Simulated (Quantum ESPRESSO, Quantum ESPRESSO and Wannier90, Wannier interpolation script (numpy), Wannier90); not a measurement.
# Berry curvature and Hall response of 2H MnSeTe monolayer

Aim: the intrinsic anomalous Hall and Nernst conductivities of 2H MnSeTe monolayer, and how far they are converged.

Main program and level: Quantum ESPRESSO and Wannier90; PBE, plane waves, spinors with spin–orbit coupling; Wannier interpolation.

**1. The starting structure**

The cell holds 3 atoms: 1 Mn, 1 Se and 1 Te. Its edges and angles: a = 3.414 Å, b = 3.414 Å, c = 16.470 Å, α = 90.0°, β = 90.0°, γ = 120.0°. own sheet built from covalent radii, 13 A of vacuum; start for a relaxation. Vacuum lies along c.

Coordinates:

```cif
data_structure
_symmetry_space_group_name_H-M 'P 1'
_symmetry_Int_Tables_number 1
_cell_length_a 3.4143
_cell_length_b 3.4143
_cell_length_c 16.4700
_cell_angle_alpha 90.000
_cell_angle_beta 90.000
_cell_angle_gamma 120.000
_cell_volume 166.28
loop_
_atom_site_label
_atom_site_type_symbol
_atom_site_fract_x
_atom_site_fract_y
_atom_site_fract_z
_atom_site_occupancy
Mn1 Mn 0.00000 0.00000 0.50541 1
Se2 Se 0.33333 0.66667 0.60249 1
Te3 Te 0.33333 0.66667 0.39209 1
```

 

**2. Coarse relaxation**

The built sheet is only a guess, so atoms and in-plane cell are relaxed first, cheaply: no spin–orbit coupling and a coarse mesh. The height of the cell is held.

relax.in reads:

```
&control
  calculation = 'vc-relax', prefix = 'w', outdir = './tmp', pseudo_dir = './pseudo', forc_conv_thr = 2e-03, etot_conv_thr = 1e-5, nstep = 45
/
&system
  ibrav = 0, nat = 3, ntyp = 3
  ecutwfc = 86
  occupations = 'smearing', smearing = 'fd', degauss = 0.003675
  nspin = 2
  starting_magnetization(1) = 0.400
/
&electrons
  conv_thr = 1e-09, mixing_beta = 0.4, electron_maxstep = 100
/
&ions
/
&cell
  cell_dofree = '2Dxy', press_conv_thr = 2.0
/
CELL_PARAMETERS angstrom
 3.4143200000 0.0000000000 0.0000000000
 -1.7071600000 2.9568880000 0.0000000000
 0.0000000000 0.0000000000 16.4700000000
ATOMIC_SPECIES
 Mn 1.0 Mn.upf
 Se 1.0 Se.upf
 Te 1.0 Te.upf
ATOMIC_POSITIONS crystal
 Mn 0.0000000000 0.0000000000 0.5054117500
 Se 0.3333333300 0.6666666700 0.6024935200
 Te 0.3333333300 0.6666666700 0.3920947300
K_POINTS automatic
 6 6 1 0 0 0
```

Command:

```sh
$ OMP_NUM_THREADS=1 mpirun -n 4 pw.x -nk 4 -in relax.in > relax.out
```

Log:

```text
[excerpt: banner, timings and solver notes left out]
Program PWSCF v.7.5 starts
     bravais-lattice index     =            0
     lattice parameter (alat)  =       6.4521  a.u.
     unit-cell volume          =    1122.0941 (a.u.)^3
     number of atoms/cell      =            3
     number of atomic types    =            3
     number of electrons       =        47.00
     number of Kohn-Sham states=           29
[...]
General routines
     Parallel routines
=------------------------------------------------------------------------------=
   JOB DONE.
=------------------------------------------------------------------------------=
Note: The following floating-point exceptions are signalling: IEEE_DENORMAL
   JOB DONE.
=------------------------------------------------------------------------------=
Note: The following floating-point exceptions are signalling: IEEE_DENORMAL
[key lines of the parts left out:]
!    total energy              =    -670.07679036 Ry
total magnetization       =     2.91 Bohr mag/cell
the Fermi energy is     1.3504 ev
convergence has been achieved in  18 iterations
```

The job ended after 5.4 min (4 MPI ranks of Intel Xeon 6975P-C (Granite Rapids), shared host).

Over 13 geometries the lattice constant goes from 3.414 to 3.550 Å and the thickness between the outer atoms from 3.47 to 3.20 Å; the total force ends at 0.0065 eV/Å.

**3. Relaxation**

A finer mesh and a tighter force limit finish the relaxation; a new start also renews the basis for the changed cell.

relax.in reads:

```
&control
  calculation = 'vc-relax', prefix = 'w', outdir = './tmp', pseudo_dir = './pseudo', forc_conv_thr = 4e-04, etot_conv_thr = 1e-5, nstep = 45
/
&system
  ibrav = 0, nat = 3, ntyp = 3
  ecutwfc = 86
  occupations = 'smearing', smearing = 'fd', degauss = 0.003675
  nspin = 2
  starting_magnetization(1) = 0.400
/
&electrons
  conv_thr = 1e-09, mixing_beta = 0.4, electron_maxstep = 100
/
&ions
/
&cell
  cell_dofree = '2Dxy', press_conv_thr = 0.5
/
CELL_PARAMETERS angstrom
 3.5502493380 0.0000000000 0.0000000000
 -1.7751246690 3.0746061164 0.0000000000
 0.0000000000 0.0000000000 16.4700000000
ATOMIC_SPECIES
 Mn 1.0 Mn.upf
 Se 1.0 Se.upf
 Te 1.0 Te.upf
ATOMIC_POSITIONS crystal
 Mn -0.0000000000 -0.0000000000 0.5070591895
 Se 0.3333333333 0.6666666667 0.5935636061
 Te 0.3333333333 0.6666666667 0.3993772044
K_POINTS automatic
 7 7 1 0 0 0
```

Log:

```text
[excerpt: banner, timings and solver notes left out]
[banner, memory and clock lines left out]
     bravais-lattice index     =            0
     lattice parameter (alat)  =       6.7090  a.u.
     unit-cell volume          =    1213.2172 (a.u.)^3
     number of atoms/cell      =            3
     number of atomic types    =            3
     number of electrons       =        47.00
[...]
0.00000401  -0.00000000  -0.00000000            0.59       -0.00       -0.00
   0.00000000   0.00000401  -0.00000000            0.00        0.59       -0.00
  -0.00000000  -0.00000000  -0.00000837           -0.00       -0.00       -1.23
     XML data file, charge density, pseudopotentials, collected wavefunctions
                                        0.00s GPU  (    2199 calls)
                                        0.00s GPU  (    2199 calls)
[key lines of the parts left out:]
!    total energy              =    -670.07759929 Ry
total magnetization       =     3.00 Bohr mag/cell
the Fermi energy is     1.1197 ev
convergence has been achieved in  17 iterations
```

It took 4.5 min on 4 MPI ranks; 18 min of CPU time.

Over 11 geometries the lattice constant goes from 3.550 to 3.595 Å and the thickness between the outer atoms from 3.20 to 3.17 Å; the total force ends at 0.010 eV/Å.

**4. SCF on spinors**

Anomalous and spin Hall currents need spin–orbit coupling here, so the states are spinors from the start. The run fixes the density and the energy scale for the windows of the Wannier step. With the coupling on, the direction of the moments lowers the symmetry and decides which components may be finite.

Starting order: parallel moments, majority spin along (0.00, 0.00, 1.00).

scf.in reads:

```
&control
  calculation = 'scf', prefix = 'w', outdir = './tmp', pseudo_dir = './pseudo'
/
&system
  ibrav = 0, nat = 3, ntyp = 3
  ecutwfc = 82
  occupations = 'smearing', smearing = 'fd', degauss = 0.003675
  nbnd = 59
  noncolin = .true., lspinorb = .true.
  starting_magnetization(1) = 0.400, angle1(1) = 0.0000, angle2(1) = 0.0000
/
&electrons
  conv_thr = 1e-09, mixing_beta = 0.4, mixing_mode = 'plain', electron_maxstep = 100
/
CELL_PARAMETERS angstrom
 3.59482261 0.00000000 0.00000000
 -1.79741131 3.11320771 0.00000000
 0.00000000 0.00000000 16.47000000
ATOMIC_SPECIES
 Mn 1.0 Mn.upf
 Se 1.0 Se.upf
 Te 1.0 Te.upf
ATOMIC_POSITIONS crystal
 Mn -0.00000000 -0.00000000 0.50731091
 Se 0.33333333 0.66666667 0.59254252
 Te 0.33333333 0.66666667 0.40014657
K_POINTS automatic
 7 7 1 0 0 0
```

Command:

```sh
$ OMP_NUM_THREADS=1 mpirun -n 4 pw.x -nk 4 -in scf.in > scf.out
```

Log:

```text
[excerpt: banner, timings and solver notes left out]
[banner, memory and clock lines left out]
     bravais-lattice index     =            0
     lattice parameter (alat)  =       6.7932  a.u.
     unit-cell volume          =    1243.8722 (a.u.)^3
     number of atoms/cell      =            3
     number of atomic types    =            3
     number of electrons       =        47.00
     number of Kohn-Sham states=           59
     kinetic-energy cutoff     =      82.0000  Ry
     charge density cutoff     =     328.0000  Ry
     scf convergence threshold =      1.0E-09
     mixing beta               =       0.4000
     number of iterations used =            8  plain     mixing
     Exchange-correlation= PBE
                           (   1   4   3   4   0   0   0)
     Noncollinear calculation with spin-orbit
     celldm(1)=   6.793230  celldm(2)=   0.000000  celldm(3)=   0.000000
     celldm(4)=   0.000000  celldm(5)=   0.000000  celldm(6)=   0.000000
     crystal axes: (cart. coord. in units of alat)
               a(1) = (   1.000000   0.000000   0.000000 )
               a(2) = (  -0.500000   0.866025   0.000000 )
               a(3) = (   0.000000   0.000000   4.581589 )
     reciprocal axes: (cart. coord. in units 2 pi/alat)
               b(1) = (  1.000000  0.577350 -0.000000 )
               b(2) = (  0.000000  1.154701  0.000000 )
               b(3) = (  0.000000 -0.000000  0.218265 )
     PseudoPot. # 1 for Mn read from file:
     ./pseudo/Mn.upf
     Pseudo is Norm-conserving + core correction, Zval = 15.0
     Generated using ONCVPSP code by D. R. Hamann
     PseudoPot. # 2 for Se read from file:
     ./pseudo/Se.upf
     Pseudo is Norm-conserving + core correction, Zval = 16.0
     Generated using ONCVPSP code by D. R. Hamann
     PseudoPot. # 3 for Te read from file:
     ./pseudo/Te.upf
     Pseudo is Norm-conserving + core correction, Zval = 16.0
     Generated using ONCVPSP code by D. R. Hamann
     atomic species   valence    mass     pseudopotential
     Mn               15.00     1.00000     Mn( 1.00)
     Se               16.00     1.00000     Se( 1.00)
     Te               16.00     1.00000     Te( 1.00)
      6 Sym. Ops. (no inversion) found
   Cartesian axes
     site n.     atom                  positions (alat units)
         1        Mn     tau(   1) = (   0.0000000   0.0000000   2.3242901  )
[... cut ...]
   -35.2128 -35.2086 -35.2012 -35.1977 -12.2812 -12.2044 -10.5557 -10.3953
    -3.6452  -3.2802  -3.1379  -2.4153  -2.2965  -2.0691  -1.8272  -1.5049
    -1.2656  -1.0088  -0.3598  -0.0900   0.0465   0.3107   0.8012   1.0837
     1.7140   2.3227   2.3786   2.7674   2.9766   3.4194   5.8815   5.9187
     6.6547   6.6686   7.0254
          k =-0.1429 0.4124 0.0000 ( 15616 PWs)   bands (ev):
   -79.9912 -76.7267 -49.4125 -48.8872 -48.4830 -47.1482 -47.1468 -47.1405
   -47.1343 -46.2642 -46.2593 -46.2542 -46.2450 -46.2363 -46.2331 -45.6276
   -45.4548 -44.9002 -36.6952 -36.6785 -36.6761 -36.6682 -35.2409 -35.2296
   -35.2109 -35.2061 -35.1989 -35.1981 -11.8670 -11.7729  -9.9362  -9.7737
    -3.9779  -3.6308  -3.1332  -2.9843  -2.6789  -2.4841  -2.2071  -1.8519
    -1.6116  -1.4200  -0.9748  -0.7530  -0.5145  -0.1167   0.0856   1.4519
     1.5644   2.0862   2.5197   2.5951   2.9708   3.4151   5.4171   5.8933
     7.0208   7.1832   7.3689
          k =-0.1429 0.5774 0.0000 ( 15630 PWs)   bands (ev):
   -79.9911 -76.7266 -49.4134 -48.8872 -48.4840 -47.1481 -47.1467 -47.1404
   -47.1344 -46.2644 -46.2591 -46.2541 -46.2449 -46.2363 -46.2331 -45.6287
   -45.4542 -44.9019 -36.6943 -36.6782 -36.6754 -36.6680 -35.2396 -35.2299
   -35.2102 -35.2050 -35.1983 -35.1978 -11.6623 -11.5590  -9.5698  -9.4033
    -4.4534  -4.2699  -3.4673  -3.1450  -2.8538  -2.3966  -2.2302  -1.7498
    -1.5958  -1.4930  -1.2223  -1.0824  -0.9724  -0.1586   0.0311   1.5293
     1.6153   2.2614   2.5084   2.7131   3.0712   3.3666   4.5931   5.1127
     7.0566   7.7837   7.8325
          k =-0.2857 0.4949 0.0000 ( 15606 PWs)   bands (ev):
   -79.9911 -76.7266 -49.4136 -48.8872 -48.4843 -47.1481 -47.1465 -47.1402
   -47.1344 -46.2647 -46.2592 -46.2541 -46.2448 -46.2364 -46.2331 -45.6282
   -45.4540 -44.9028 -36.6940 -36.6774 -36.6758 -36.6680 -35.2389 -35.2297
   -35.2101 -35.2039 -35.1987 -35.1985 -11.6179 -11.5146  -9.4952  -9.3285
    -3.9457  -3.7823  -3.4366  -2.9058  -2.8093  -2.6531  -2.5146  -2.3122
    -2.0990  -1.9976  -1.5115  -1.2506  -1.0796  -0.0672   0.0087   0.9182
     1.7366   2.3390   2.4214   2.6799   2.9691   3.4702   5.1308   5.6423
     6.1294   6.5668   8.2971
     the Fermi energy is     1.1318 ev
!    total energy              =    -669.90823760 Ry
     estimated scf accuracy    <          4.2E-10 Ry
     smearing contrib. (-TS)   =      -0.00070772 Ry
     internal energy E=F+TS    =    -669.90752988 Ry
     The total energy is F=E-TS. E is the sum of the following terms:
     one-electron contribution =   -2132.42266376 Ry
     hartree contribution      =    1065.42215812 Ry
     xc contribution           =    -134.24351484 Ry
     ewald contribution        =     531.33649060 Ry
     total magnetization       =     0.00     0.00     3.01 Bohr mag/cell
     absolute magnetization    =     3.90 Bohr mag/cell
     convergence has been achieved in  15 iterations
     XML data file, charge density, pseudopotentials, collected wavefunctions
                                        0.00s GPU  (     238 calls)
                                        0.00s GPU  (     238 calls)
```

Elapsed: 88 s, on 4 MPI ranks; 5.8 min of CPU time.

Read from the output:

```
Fermi energy           : 1.132 eV
magnetization          : 0, 0, 3.01 μB
absolute magnetization : 3.9 μB
```

Spin moment in the sphere by atom:

```tsv
atom	x (μB)	y (μB)	z (μB)	size
Mn1	0.00	0.00	3.18	3.18
Se2	0.00	0.00	-0.12	0.12
Te3	0.00	0.00	-0.17	0.17
```

The run ends ferromagnetic, in the typed pattern.

**5. States along a path**

A path that lies mostly off the mesh serves as the test of the interpolation.

bands.in reads:

```
&control
  calculation = 'bands', prefix = 'w', outdir = './tmp', pseudo_dir = './pseudo', verbosity = 'low'
/
&system
  ibrav = 0, nat = 3, ntyp = 3
  ecutwfc = 82
  occupations = 'smearing', smearing = 'fd', degauss = 0.003675
  nbnd = 59
  noncolin = .true., lspinorb = .true.
  starting_magnetization(1) = 0.400, angle1(1) = 0.0000, angle2(1) = 0.0000
/
&electrons
  conv_thr = 1e-09, mixing_beta = 0.4, mixing_mode = 'plain', electron_maxstep = 100, diago_full_acc = .true.
/
CELL_PARAMETERS angstrom
 3.59482261 0.00000000 0.00000000
 -1.79741131 3.11320771 0.00000000
 0.00000000 0.00000000 16.47000000
ATOMIC_SPECIES
 Mn 1.0 Mn.upf
 Se 1.0 Se.upf
 Te 1.0 Te.upf
ATOMIC_POSITIONS crystal
 Mn -0.00000000 -0.00000000 0.50731091
 Se 0.33333333 0.66666667 0.59254252
 Te 0.33333333 0.66666667 0.40014657
K_POINTS crystal_b
4
 0.00000000 0.00000000 0.00000000 10
 0.50000000 -0.00000000 0.00000000 10
 0.33333333 0.33333333 0.00000000 10
 0.00000000 0.00000000 0.00000000 10
```

Command:

```sh
$ OMP_NUM_THREADS=1 mpirun -n 4 pw.x -nk 4 -in bands.in > bands.out
```

Log:

```text
[excerpt: banner, timings and solver notes left out]
[banner, memory and clock lines left out]
     bravais-lattice index     =            0
     lattice parameter (alat)  =       6.7932  a.u.
     unit-cell volume          =    1243.8722 (a.u.)^3
     number of atoms/cell      =            3
     number of atomic types    =            3
     number of electrons       =        47.00
     number of Kohn-Sham states=           59
     kinetic-energy cutoff     =      82.0000  Ry
     charge density cutoff     =     328.0000  Ry
     Exchange-correlation= PBE
[...]
-47.1345 -46.2630 -46.2606 -46.2548 -46.2455 -46.2362 -46.2342 -45.6217
   -45.4581 -44.8917 -36.6998 -36.6814 -36.6784 -36.6693 -35.2479 -35.2283
   -35.2154 -35.2118 -35.2033 -35.1970 -12.7478 -12.6886 -11.1435 -10.9827
    -4.2047  -3.8686  -2.4418  -2.4330  -1.6026  -1.5219  -1.3824  -0.8058
    -0.6032  -0.5471  -0.0065   0.4604   0.6776   1.9061   2.1599   2.1688
     2.6511   2.9888   3.3037   3.3862   3.4772   3.8333   4.7890   4.9173
     5.6833   5.7509   5.8887
     XML data file, pseudopotentials, collected wavefunctions
                                        0.00s GPU  (     446 calls)
                                        0.00s GPU  (     446 calls)
```

The job ended after 2 min (4 MPI ranks; 8.2 min of CPU time).

**6. States on the Wannier mesh**

This interface needs every point of a uniform mesh, without symmetry, and many empty states for the outer window.

nscf.in reads:

```
&control
  calculation = 'nscf', prefix = 'w', outdir = './tmp', pseudo_dir = './pseudo', verbosity = 'low'
/
&system
  ibrav = 0, nat = 3, ntyp = 3
  ecutwfc = 82
  occupations = 'smearing', smearing = 'fd', degauss = 0.003675
  nbnd = 122
  noncolin = .true., lspinorb = .true.
  starting_magnetization(1) = 0.400, angle1(1) = 0.0000, angle2(1) = 0.0000
  nosym = .true., noinv = .true.
/
&electrons
  conv_thr = 1e-09, mixing_beta = 0.4, mixing_mode = 'plain', electron_maxstep = 100, diago_full_acc = .true.
/
CELL_PARAMETERS angstrom
 3.59482261 0.00000000 0.00000000
 -1.79741131 3.11320771 0.00000000
 0.00000000 0.00000000 16.47000000
ATOMIC_SPECIES
 Mn 1.0 Mn.upf
 Se 1.0 Se.upf
 Te 1.0 Te.upf
ATOMIC_POSITIONS crystal
 Mn -0.00000000 -0.00000000 0.50731091
 Se 0.33333333 0.66666667 0.59254252
 Te 0.33333333 0.66666667 0.40014657
K_POINTS crystal
25
 0.0000000000 0.0000000000 0.0000000000 0.04000000
 0.0000000000 0.2000000000 0.0000000000 0.04000000
 0.0000000000 0.4000000000 0.0000000000 0.04000000
 ... (the rest of the uniform mesh)
```

Command:

```sh
$ OMP_NUM_THREADS=1 mpirun -n 4 pw.x -nk 4 -in nscf.in > nscf.out
```

Log:

```text
[excerpt: banner, timings and solver notes left out]
[banner, memory and clock lines left out]
     bravais-lattice index     =            0
     lattice parameter (alat)  =       6.7932  a.u.
     unit-cell volume          =    1243.8722 (a.u.)^3
     number of atoms/cell      =            3
     number of atomic types    =            3
     number of electrons       =        47.00
     number of Kohn-Sham states=          122
     kinetic-energy cutoff     =      82.0000  Ry
     charge density cutoff     =     328.0000  Ry
[...]
14.7202  14.7661  14.9102  14.9698  15.0462  15.1487  15.6860  15.7143
    16.1757  16.3361  16.5773  16.6938  17.0478  17.2809  17.3437  17.4033
    17.8650  17.9131  17.9800  18.0097  18.1043  18.1936  18.2297  18.3164
    19.7217  19.7752  19.9998  20.0954  20.2610  20.4753  20.8959  20.9984
    21.0873  21.1391
     the Fermi energy is     1.2093 ev
     (compare with:     1.1318 eV, computed in scf)
     XML data file, pseudopotentials, collected wavefunctions
                                        0.00s GPU  (     576 calls)
                                        0.00s GPU  (     576 calls)
```

Elapsed: 5.9 min, on 4 MPI ranks.

**7. The interface to Wannier90**

Overlaps between neighbouring points give spreads and the position operator; the spin matrices serve the spin current.

pw2wan.in reads:

```
&inputpp
  outdir = './tmp', prefix = 'w', seedname = 'w'
  write_mmn = .true., write_amn = .true., write_spn = .true., spn_formatted = .true.
/
```

Command:

```sh
$ OMP_NUM_THREADS=1 mpirun -n 4 pw2wannier90.x -in pw2wan.in > pw2wannier90.out
```

Log:

```text
[excerpt: banner, timings and solver notes left out]
[banner, memory and clock lines left out]
     Reading nscf_save data
     ./tmp/w.save/
     IMPORTANT: XC functional enforced from input :
     Exchange-correlation= PBE
                           (   1   4   3   4   0   0   0)
     Any further DFT definition will be discarded
     Please, verify this is what you really want
     Reading collected, re-writing distributed wavefunctions
      Spin CASE ( non-collinear )
  Wannier mode is: standalone
  -----------------
  *** Reading nnkp
  -----------------
[...]
0.000000    0.000000    2.324286  2  1  1    1.000000
[... cut ...]
  *** Compute  A projections
  Number of local k points =       25
  AMN calculated
  ---------------
  *** Compute  M
  ---------------
  Number of local k points =       25
  MMN calculated
  ------------------
  *** Compute  Spin
  ------------------
  Number of local k points =       25
  SPIN calculated
  *** Orbital terms are not computed
  *** SHC terms are not computed
  ----------------
  *** Write bands
  ----------------
  *** Plot info is not printed
  *** Parity info is not printed
  ------------
  *** Stop pp
  ------------
     Internal routines:
     Internal routines:
```

It took 34 s on 4 MPI ranks; 2.2 min of CPU time.

(Part 1 of 3 ends here.)

[Logs and program files are shortened in this print: banners, set-up blocks, solver, clock and traceback lines can be left out without a mark of their own.]

[Logs are printed without paths, hosts, clocks, repeated set-up lines and the standing remarks that a program may print on its own settings, such as how far it seeks lower states.]

[Hosts, paths, dates, database ids (printed as entryN), source tags and the programs' standing remarks are cut or masked in the printed files.]

[Where a cell is said to come from a database of computed structures, the database is the Materials Project.]

[Lattice constants of own cells that a recipe calls measured were typed without a cited source.]
